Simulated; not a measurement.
Records of electronic-structure calculations.

```
Converging the field response of a CsCaF3 (001), CsF faces film
1.0
     4.52000    0.00000    0.00000
     0.00000    4.52000    0.00000
     0.00000    0.00000   27.04000
Cs F Ca
3 7 2
Direct
  0.00000 0.00000 0.33284
  0.00000 0.00000 0.50000
  0.00000 0.00000 0.66716
  0.50000 0.50000 0.33284
  0.00000 0.50000 0.41642
  0.50000 0.00000 0.41642
  0.50000 0.50000 0.50000
  0.00000 0.50000 0.58358
  0.50000 0.00000 0.58358
  0.50000 0.50000 0.66716
  0.50000 0.50000 0.41642
  0.50000 0.50000 0.58358
# method: plane-wave DFT, PBE, built-in PAW (and 4 further levels or steps)
# program: unnamed code
# settings of one run: compound CsCaF3, prototype perovskite, face (001), CsF faces, units 2, setting first choice
# cost: 21 runs, 2.2 min in all on 4 threads of AMD EPYC 9R45, shared host (the runs of this entry)
# notes: The program’s warnings: xc potential rough in thin density. The film is symmetric and its atoms are held, so the dipole is the electronic response to the field alone. Times of a few seconds on a shared host rank the settings only roughly.
# equivalent conductor thickness, first choice: 6.997 Å
# equivalent conductor thickness, cutoff 600 eV: 6.998 Å
# equivalent conductor thickness, mesh 1x1: 7.328 Å
# equivalent conductor thickness, vacuum 26 Å: 6.997 Å
# equivalent conductor thickness, LDA, built-in PAW (420 eV): 7.056 Å
# equivalent conductor thickness, r2SCAN, built-in PAW (500 eV): 6.780 Å
```

[Logs are printed without paths, hosts, clocks, repeated set-up lines and the standing remarks that a program may print on its own settings, such as how far it seeks lower states.]

[Hosts, paths, dates, database ids (printed as entryN), source tags and the programs' standing remarks are cut or masked in the printed files.]

[Maps of the electrostatic potential energy from the program leave out the sawtooth potential of an applied field or a dipole correction, so their vacuum need not be flat; planar profiles and work functions include it.]
